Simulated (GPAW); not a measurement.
# Ti K-edge XANES of Ti2O (P-3m1)

What does one-electron theory with a core hole give for the Ti K edge of Ti2O (P-3m1)?

Program: GPAW 26.7.0. Level of theory: X-ray absorption from dipole matrix elements to empty bands, plane-wave PAW LDA. Results are calculated unless marked as measured.

## (1) Starting point

It takes space group P-3m1 (No. 164, trigonal). The conventional cell has a = 2.919 Å, b = 2.919 Å, c = 4.713 Å, α = 90.00°, β = 90.00°, γ = 120.00°. Nearest to Ti lie 3 O at 2.14 Å. O has 6 Ti at 2.14 Å nearest. Farther neighbours and most contacts between anions are not listed.

Structure file:

```xyz
3
Lattice="2.9194 0.0000 0.0000 -1.4597 2.5283 0.0000 0.0000 0.0000 4.7130" Properties=species:S:1:pos:R:3 pbc="T T T"
Ti    0.0000    1.6855    3.3993
Ti    1.4597    0.8428    1.3137
O     0.0000    0.0000    0.0000
```

## (2) Ground state of the crystal

A plain self-consistent run shows whether there is a gap, which decides the set-up of the core-hole run.

Input file scf.py:

```python
import numpy as np
from ase import Atoms
from ase.parallel import parprint, paropen
from gpaw import GPAW, PW, FermiDirac, Mixer, MixerDif, setup_paths
from gpaw.test import gen
setup_paths.insert(0, '.')
gen('Ti', name='nch1s', xcname='LDA', corehole=(1, 0, 0), write_xml=True)
from gpaw.mpi import world
world.barrier()

atoms = Atoms('Ti2O',
    cell=[[2.9194, 0, 0],
     [-1.4597, 2.52827456, 0],
     [0, 0, 4.713]],
    scaled_positions=[[0.33333333, 0.66666667, 0.72126],
     [0.66666667, 0.33333333, 0.27874],
     [0, 0, 0]],
    pbc=True)
atoms.calc = calc = GPAW(legacy_gpaw=True, mode=PW(500), xc='LDA', setups={0: 'nch1s'},
    kpts={'size': (10, 10, 5), 'gamma': True}, occupations=FermiDirac(0.05),
    charge=0, mixer=Mixer(0.1, 5, 50), maxiter=150,
    convergence={'density': 0.0001}, txt='scf.txt')
energy = atoms.get_potential_energy() + calc.get_reference_energy()
ef = calc.get_fermi_level()
out = dict(energy=energy, fermi=ef, forces=atoms.get_forces().tolist())
parprint(f'all-electron energy {energy:.4f} eV, Fermi level {ef:.4f} eV')
ev = np.array([[calc.get_eigenvalues(k, s) for k in range(len(calc.get_ibz_k_points()))] for s in range(calc.get_number_of_spins())])
out['homo'], out['lumo'], out['counts'] = ev[ev < ef].max(), ev[ev > ef].min(), sorted(set((ev < ef).sum((0, 2)).tolist()))
out['filled'] = (ev[:, 0] < ef).sum(1).tolist()
import json
with paropen('out.json', 'w') as f:
    json.dump(out, f)
```

Launch:

```sh
$ OMP_NUM_THREADS=1 mpirun -n 4 gpaw python scf.py
```

Numbers of over 12 decimals in the logs are rounded to 6 here.

The log of the run:

```text
Input parameters:
  convergence: {density: 0.0001}
  kpts: {gamma: True,
         size: (10, 10, 5)}
  maxiter: 150
  mixer: {backend: pulay,
          beta: 0.1,
          method: separate,
          nmaxold: 5,
          weight: 50}
  mode: {ecut: 500.0,
         name: pw}
  occupations: {fixmagmom: False,
                name: fermi-dirac,
                width: 0.05}
  setups: {0: nch1s}

Initialize ...

[... PAW data sets ...]

Reference energy: -48375.806181  # eV

Spin-paired calculation

[... convergence settings ...]
Symmetries present (total): 2
  [... symmetry matrices ...]

500 k-points: 10 x 10 x 5 Monkhorst-Pack grid + [1/20,1/20,0.000000]
141 k-points in the irreducible part of the Brillouin zone
       k-points in crystal coordinates                weights
   0:     0.00000000    0.00000000    0.00000000          1/500
   1:     0.00000000    0.00000000    0.20000000          2/500
   2:     0.00000000    0.00000000    0.40000000          2/500
   3:     0.00000000    0.10000000   -0.40000000          2/500
   4:     0.00000000    0.10000000   -0.20000000          2/500
   5:     0.00000000    0.10000000    0.00000000          2/500
   6:     0.00000000    0.10000000    0.20000000          2/500
   7:     0.00000000    0.10000000    0.40000000          2/500
   8:     0.00000000    0.20000000   -0.40000000          2/500
   9:     0.00000000    0.20000000   -0.20000000          2/500
          ...
 140:     0.50000000    0.50000000    0.40000000          4/500

Wave functions: Plane wave expansion
  Cutoff energy: 500.000 eV
  Number of coefficients (min, max): 871, 898
  Pulay-stress correction: 0.000000 eV/Ang^3 (de/decut=0.000000)
  Using FFTW library
  Wavefunction extrapolation:
    Improved wavefunction reuse through dual PAW basis

Occupation numbers: Fermi-Dirac:
  width: 0.0500  # eV

Eigensolver
   Davidson(niter=2)

Densities:
  Coarse grid: 16*16*25 grid
  Fine grid: 32*32*50 grid
  Total Charge: 0.000000

Density mixing:
  Method: separate
  Backend: pulay
  Linear mixing parameter: 0.1
  old densities: 5
  Width of damping distribution: 1.1
  Damping of long wavelength oscillations: 50

[... Hamiltonian set-up ...]
Number of atoms: 3
Number of atomic orbitals: 30
Number of bands in calculation: 22
Number of valence electrons: 30
Bands to converge: occupied

... initialized

Initializing position-dependent things.

Density initialized from atomic densities
Creating initial wave functions:
  22 bands from LCAO basis set

        Ti

           Ti

       O

Atomic positions and initial magnetic moments

Positions:
   0 Ti    -0.000000    1.685516    3.399298    ( 0.0000,  0.0000,  0.0000)
   1 Ti     1.459700    0.842758    1.313702    ( 0.0000,  0.0000,  0.0000)
   2 O      0.000000    0.000000    0.000000    ( 0.0000,  0.0000,  0.0000)

Unit cell:
           periodic     x           y           z      points  spacing
  1. axis:    yes    2.919400    0.000000    0.000000    16     0.1580
  2. axis:    yes   -1.459700    2.528275    0.000000    16     0.1580
  3. axis:    yes    0.000000    0.000000    4.713000    25     0.1885

  Lengths:   2.919400   2.919400   4.713000
  Angles:   90.000000  90.000000 120.000000

Effective grid spacing dv^(1/3) = 0.1758

iter:   1   -27.473884
iter:   2   -26.898583   -1.18  -1.17
iter:   3   -26.243441   -0.63  -1.26
iter:   4   -26.238775   -1.62  -1.58
iter:   5   -26.219050   -1.61  -1.63
iter:   6   -26.244758   -1.69  -1.99
iter:   7   -26.219975   -2.43  -2.18
iter:   8   -26.218161   -2.87  -2.59
iter:   9   -26.217879c  -3.86  -2.98
iter:  10   -26.217827c  -3.83  -3.14
iter:  11   -26.217805c  -5.14  -3.59
iter:  12   -26.217796c  -5.34  -3.61
iter:  13   -26.217820c  -5.06  -3.71
iter:  14   -26.217807c  -5.56  -3.70
iter:  15   -26.217811c  -6.54  -4.07c
iter:  16   -26.217808c  -6.02  -4.19c
iter:  17   -26.217807c  -6.12  -4.41c
iter:  18   -26.217807c  -7.52c -5.04c

Converged after 18 iterations.

Dipole moment: (-0.000000, 0.000000, 0.000000) |e|*Ang

Energy contributions relative to reference atoms: (reference = -48375.806181)

Kinetic:        +26.260711
Potential:      -25.174957
External:        +0.000000
XC:             -27.210459
Entropy (-ST):   -0.007168
Local:           -0.089518
SIC:             +0.000000
--------------------------
Free energy:    -26.221391
Extrapolated:   -26.217807

Showing only first 2 kpts
 Kpt  Band  Eigenvalues  Occupancy
  0    13     10.16903    1.99931
  0    14     10.92612    0.00153
  0    15     11.00738    0.00030
  0    16     11.00738    0.00030

  1    13      9.77879    2.00000
  1    14     10.91970    0.00174
  1    15     10.91972    0.00174
  1    16     11.37490    0.00000

Fermi level: 10.56732

No gap
No difference between direct/indirect transitions

Forces in eV/Ang:
  0 Ti    0.00000   -0.00001    1.42609
  1 Ti    0.00000    0.00001   -1.42609
  2 O     0.00000   -0.00000   -0.00000
Scalar-relativistic atomic LDA calculation for Ti (Titanium, Z=22)
Core hole in 1s state (1s occupation: 2.0)
600 radial gridpoints.
|------------------------------------------------|
|------------------------------------------------|
[... the atom generator's iteration count ...]

Energy contributions:
-------------------------
Kinetic:     +858.169401
XC:           -40.035523
Potential:  -1669.760805
-------------------------
Total:       -851.626927

state      eigenvalue         ekin         rmax
-----------------------------------------------
1s^2.0 :  -178.412898   235.142209        0.046
2s^2.0 :   -19.674824    40.676506        0.270
2p^6.0 :   -16.315972    39.591103        0.219
3s^2.0 :    -2.287902     8.427789        0.869
3p^6.0 :    -1.425558     7.161594        0.900
3d^2.0 :    -0.164024     3.704740        0.977
4s^2.0 :    -0.168799     0.875365        2.882
4p^0.0 :    -0.056429     0.465286        3.811
-----------------------------------------------
(units: Bohr and Hartree)

Generating PAW setup
Kinetic energy of the core from tauc = 793.509929
Cutoffs:
rc(s)=2.400
rc(p)=2.000
rc(d)=2.000
rc(vbar)=1.800
rc(comp)=2.300
rc(nct)=2.400

Kinetic energy of the core states: 789.184048
Charge: 0.0
Core electrons: 10.0
Valence electrons: 12.0
Pseudo-core charge: 0.000001
Shape function alpha=1.890
Pseudo-electron charge 6.382666
state    eigenvalue         norm
--------------------------------
3s(2) :    -2.287902     0.302066
4s(2) :    -0.168799     0.990650
3p(6) :    -1.425558     0.436626
4p(0) :    -0.056429     0.981035
3d(2) :    -0.164024     0.588737
*d    :     0.835976
--------------------------------

Diagonalizing with gridspacing h=0.050

state   all-electron     PAW
-------------------------------
3s:      -2.287902    -2.288205
3p:      -1.425558    -1.426242
3d:      -0.164024    -0.164519
*f:                    0.065395
-------------------------------
all-electron energy -48402.0240 eV, Fermi level 10.5673 eV
```

Wall time 16 s (4 MPI ranks of Arm Neoverse V2, shared host); peak memory 0.19 GiB.

The mesh shows no gap, so the system is treated as a metal and the core electron is put at the Fermi level (neutral cell).

## (3) Spectrum without a core hole, Ti atom 1

This cheap baseline ignores the attraction of the hole: it shows the absorber's empty states as they are in the ground state. The data set with a hole of occupation 0 only carries the core orbital.

The absorber has 3 O at 2.14 Å (pyramidal, site symmetry 3m).

Input file xas.py:

```python
import numpy as np
from ase import Atoms
from ase.parallel import parprint, paropen
from gpaw import GPAW, PW, FermiDirac, Mixer, MixerDif, setup_paths
from gpaw.test import gen
setup_paths.insert(0, '.')
gen('Ti', name='nch1s', xcname='LDA', corehole=(1, 0, 0), write_xml=True)
from gpaw.mpi import world
world.barrier()

atoms = Atoms('Ti2O',
    cell=[[2.9194, 0, 0],
     [-1.4597, 2.52827456, 0],
     [0, 0, 4.713]],
    scaled_positions=[[0.33333333, 0.66666667, 0.72126],
     [0.66666667, 0.33333333, 0.27874],
     [0, 0, 0]],
    pbc=True)
atoms.calc = calc = GPAW(legacy_gpaw=True, mode=PW(500), xc='LDA', setups={0: 'nch1s'},
    kpts={'size': (13, 13, 7), 'gamma': True}, occupations=FermiDirac(0.1),
    charge=0, mixer=Mixer(0.1, 5, 50), maxiter=150,
    convergence={'density': 0.0001}, txt='scf.txt')
energy = atoms.get_potential_energy() + calc.get_reference_energy()
ef = calc.get_fermi_level()
out = dict(energy=energy, fermi=ef, forces=atoms.get_forces().tolist())
parprint(f'all-electron energy {energy:.4f} eV, Fermi level {ef:.4f} eV')
ev = np.array([[calc.get_eigenvalues(k, s) for k in range(len(calc.get_ibz_k_points()))] for s in range(calc.get_number_of_spins())])
out['homo'], out['lumo'], out['counts'] = ev[ev < ef].max(), ev[ev > ef].min(), sorted(set((ev < ef).sum((0, 2)).tolist()))
out['filled'] = (ev[:, 0] < ef).sum(1).tolist()

from ase.units import Ha
from gpaw.xas import dipole_matrix_elements
nb = int(calc.get_number_of_electrons() / 2) + 34
top = nb
nscf = calc.fixed_density(kpts={'size': (7, 7, 4), 'gamma': True},
    convergence={'eigenstates': 1.0}, txt='nscf.txt')
nscf.diagonalize_full_hamiltonian(nbands=nb)
cell = atoms.cell.array
ops = [cell.T @ U.T @ np.linalg.inv(cell.T) for U in nscf.wfs.kd.symmetry.op_scc]
E = np.arange(-25, 34, 0.1)
fwhm = np.interp(E, [4, 25], [0.94, 3.5])
Y, X, zero, highest = 0, 0, 1e9, 1e9
for spin in range(nscf.get_number_of_spins()):
    wfs = nscf.wfs
    A = dipole_matrix_elements(wfs.setups[0])
    eps = np.zeros((wfs.kd.nibzkpts, nb))
    d = np.zeros((3, A.shape[1], wfs.kd.nibzkpts, nb), complex)
    for kpt in wfs.kpt_u:
        if kpt.s == spin and 0 in kpt.P_ani:
            eps[kpt.k] = kpt.eps_n * Ha
            d[:, :, kpt.k] = (kpt.weight * wfs.nspins / 2) ** 0.5 * np.inner(A, kpt.P_ani[0])
    world.sum(eps)
    world.sum(d)
    T = np.einsum('amkn,bmkn->abkn', d, d.conj()).real
    T = sum(np.einsum('ai,ijkn,bj->abkn', R, T, R) for R in ops) / len(ops)
    empty = eps > ef
    zero, highest = min(zero, eps[empty].min()), min(highest, eps[:, top - 1].min())
    lines = [(eps, T, empty)] if spin == 0 else lines + [(eps, T, empty)]
for eps, T, empty in lines:
    f = np.einsum('aakn->akn', T).reshape(3, -1)
    x = eps.ravel() - zero
    w = np.interp(x, E, fwhm) / 2.35482
    g = np.exp(-0.5 * ((E[:, None] - x) / w) ** 2) / (w * (2 * np.pi) ** 0.5)
    Y = Y + (f * empty.ravel()) @ g.T
    X = X + (f * ~empty.ravel()) @ g.T
out.update(E=E.round(2).tolist(), xas=Y.tolist(), xes=X.tolist(), zero=zero, valid=highest - zero, nk=len(eps), nb=nb)
for i in range(0, len(E), 10):
    parprint(f'{E[i]:7.2f}', *(f'{v:10.3e}' for v in Y[:, i]))
import json
with paropen('out.json', 'w') as f:
    json.dump(out, f)
```

Launch:

```sh
$ OMP_NUM_THREADS=1 mpirun -n 4 gpaw python xas.py
```

The log of the run:

```text
Input parameters:
  convergence: {density: 0.0001}
  kpts: {gamma: True,
         size: (13, 13, 7)}
  maxiter: 150
  mixer: {backend: pulay,
          beta: 0.1,
          method: separate,
          nmaxold: 5,
          weight: 50}
  mode: {ecut: 500.0,
         name: pw}
  occupations: {fixmagmom: False,
                name: fermi-dirac,
                width: 0.1}
  setups: {0: nch1s}

Initialize ...

[...]
*d    :     0.835976
--------------------------------

Diagonalizing with gridspacing h=0.050

state   all-electron     PAW
-------------------------------
3s:      -2.287902    -2.288205
3p:      -1.425558    -1.426242
3d:      -0.164024    -0.164519
*f:                    0.065395
-------------------------------
all-electron energy -48402.0203 eV, Fermi level 10.5839 eV
[...]
32.00  5.267e-07  5.267e-07  3.899e-07
  33.00  5.584e-07  5.584e-07  4.446e-07
[key lines of the parts left out:]
Converged after 18 iterations.
Dipole moment: (-0.000000, 0.000000, 0.000000) |e|*Ang
Free energy:    -26.229841
Fermi level: 10.58391
```

Run time: 60 s. Hardware: 4 MPI ranks; peak memory 0.33 GiB.

The Ti K spectrum, Ti atom 1, no core hole (energy from the lowest empty level; intensity scaled to a mean of 1 over the first 20 eV; polarised curves are means over the symmetry-equivalent atoms):

```csv
E (eV),isotropic,ε ⊥ c,ε ∥ c
-2.0,0.00,0.00,0.00
-1.0,0.00,0.00,0.00
0.0,0.04,0.04,0.05
1.0,0.22,0.23,0.20
2.0,0.21,0.22,0.20
3.0,0.35,0.30,0.44
4.0,0.42,0.46,0.33
5.0,0.43,0.48,0.34
6.0,0.72,0.81,0.54
7.0,0.91,0.97,0.79
8.0,0.76,0.84,0.59
9.0,0.69,0.74,0.59
10.0,0.75,0.80,0.65
11.0,0.84,0.82,0.87
12.0,1.37,1.35,1.42
13.0,1.79,1.75,1.88
14.0,1.89,1.81,2.06
15.0,1.78,1.69,1.97
16.0,1.70,1.57,1.96
17.0,1.64,1.52,1.90
18.0,1.48,1.50,1.44
19.0,1.34,1.47,1.10
20.0,1.25,1.32,1.11
21.0,1.12,1.11,1.14
22.0,0.99,0.98,1.01
23.0,0.92,0.93,0.88
24.0,0.86,0.86,0.85
25.0,0.80,0.77,0.87
26.0,0.77,0.72,0.89
27.0,0.78,0.73,0.89
28.0,0.81,0.77,0.89
29.0,0.84,0.82,0.88
30.0,0.87,0.88,0.84
31.0,0.91,0.97,0.79
32.0,0.97,1.06,0.78
```

Main maxima below 30 eV (height): 1.4 eV (0.27), 7.1 eV (0.91) and 13.9 eV (1.89). A K edge sees empty p states. The first eV above the zero hold little dipole weight, as the lowest empty bands are of d character; the main edge, of 4p character, rises through 0.6 near 6 eV above the zero.

The same matrix elements for filled bands give the Ti K emission of Ti atom 1 (ground-state approximation; energy from the lowest empty level, largest value 1):

```csv
E (eV),emission
-24.00,0.00
-23.25,0.00
-22.50,0.00
-21.75,0.01
-21.00,0.26
-20.25,0.54
-19.50,0.06
-18.75,0.00
-18.00,0.00
-17.25,0.00
-16.50,0.00
-15.75,0.00
-15.00,0.00
-14.25,0.00
-13.50,0.00
-12.75,0.00
-12.00,0.00
-11.25,0.00
-10.50,0.00
-9.75,0.00
-9.00,0.02
-8.25,0.29
-7.50,0.56
-6.75,0.56
-6.00,0.16
-5.25,0.01
-4.50,0.00
-3.75,0.02
-3.00,0.17
-2.25,0.57
-1.50,0.97
-0.75,0.69
0.00,0.09
0.75,0.00
1.50,0.00
2.25,0.00
3.00,0.00
```

Emission maxima: -20.4 eV (0.61), -7.0 eV (0.65) and -1.4 eV (1.00).

## (4) Reference energy of the supercell

The photon energy needs a difference of total energies, so the cell and mesh of the coming hole run are first run without a hole.

scf.py: that of step 2 with these lines changed.

```diff
@@ -10,12 +10,33 @@
 
-atoms = Atoms('Ti2O',
-    cell=[[2.9194, 0, 0],
-     [-1.4597, 2.52827456, 0],
-     [0, 0, 4.713]],
-    scaled_positions=[[0.33333333, 0.66666667, 0.72126],
-     [0.66666667, 0.33333333, 0.27874],
-     [0, 0, 0]],
+atoms = Atoms('Ti16O8',
+    cell=[[-4.3791, 2.52827456, 4.713],
+     [4.3791, -2.52827456, 4.713],
+     [2.9194, 5.05654913, -4.713]],
+    scaled_positions=[[0.56896333, 0.40229667, 0.25],
+     [0.06896333, 0.90229667, 0.25],
+     [0.44396333, 0.77729667, 0.5],
+     [0.94396333, 0.27729667, 0.5],
+     [0.81896333, 0.65229667, 0.75],
+     [0.31896333, 0.15229667, 0.75],
+     [0.19396333, 0.52729667, 0],
+     [0.69396333, 0.02729667, 0],
+     [0.18103667, 0.34770333, 0.25],
+     [0.68103667, 0.84770333, 0.25],
+     [0.05603667, 0.72270333, 0.5],
+     [0.55603667, 0.22270333, 0.5],
+     [0.43103667, 0.59770333, 0.75],
+     [0.93103667, 0.09770333, 0.75],
+     [0.80603667, 0.47270333, 0],
+     [0.30603667, 0.97270333, 0],
+     [0, 0, 0],
+     [0.5, 0.5, 0],
+     [0.875, 0.375, 0.25],
+     [0.375, 0.875, 0.25],
+     [0.25, 0.25, 0.5],
+     [0.75, 0.75, 0.5],
+     [0.625, 0.125, 0.75],
+     [0.125, 0.625, 0.75]],
     pbc=True)
 atoms.calc = calc = GPAW(legacy_gpaw=True, mode=PW(500), xc='LDA', setups={0: 'nch1s'},
-    kpts={'size': (10, 10, 5), 'gamma': True}, occupations=FermiDirac(0.05),
+    kpts={'size': (3, 3, 3), 'gamma': True}, occupations=FermiDirac(0.1),
     charge=0, mixer=Mixer(0.1, 5, 50), maxiter=150,
```

Launch:

```sh
$ OMP_NUM_THREADS=1 mpirun -n 4 gpaw python scf.py
```

The log of the run:

```text
Input parameters:
  convergence: {density: 0.0001}
  kpts: {gamma: True,
         size: (3, 3, 3)}
  maxiter: 150
  mixer: {backend: pulay,
          beta: 0.1,
          method: separate,
          nmaxold: 5,
          weight: 50}
  mode: {ecut: 500.0,
         name: pw}
  occupations: {fixmagmom: False,
                name: fermi-dirac,
                width: 0.1}
  setups: {0: nch1s}

Initialize ...

[...]
4s(2) :    -0.168799     0.990650
3p(6) :    -1.425558     0.436626
4p(0) :    -0.056429     0.981035
3d(2) :    -0.164024     0.588737
*d    :     0.835976
--------------------------------

Diagonalizing with gridspacing h=0.050

state   all-electron     PAW
-------------------------------
3s:      -2.287902    -2.288205
3p:      -1.425558    -1.426242
3d:      -0.164024    -0.164519
*f:                    0.065395
-------------------------------
all-electron energy -387216.2084 eV, Fermi level 10.5640 eV
[key lines of the parts left out:]
Converged after 24 iterations.
Dipole moment: (-0.000000, -0.000000, 0.000000) |e|*Ang
Free energy:   -209.862998
Fermi level: 10.56402
```

Elapsed: 4.4 min, on 4 MPI ranks; peak memory 0.55 GiB.

Reference energy: -387216.208 eV with the cores included.

(Continued in part 2 of 3.)

[Banner, clock and machine lines of the logs are left out without a mark of their own.]

[Logs are printed without paths, hosts, clocks, repeated set-up lines and the standing remarks that a program may print on its own settings, such as how far it seeks lower states.]

[Hosts, paths, dates, database ids (printed as entryN), source tags and the programs' standing remarks are cut or masked in the printed files.]

[Lists of maxima count a maximum above −3 eV only where it reaches 4 % of the highest in the window and stands out from its surroundings by 2 % of it (1.5 % where it reaches 55 %); shoulders and weaker maxima are passed over, and of the rest the first, up to two pre-edge ones and the few strongest are named.]
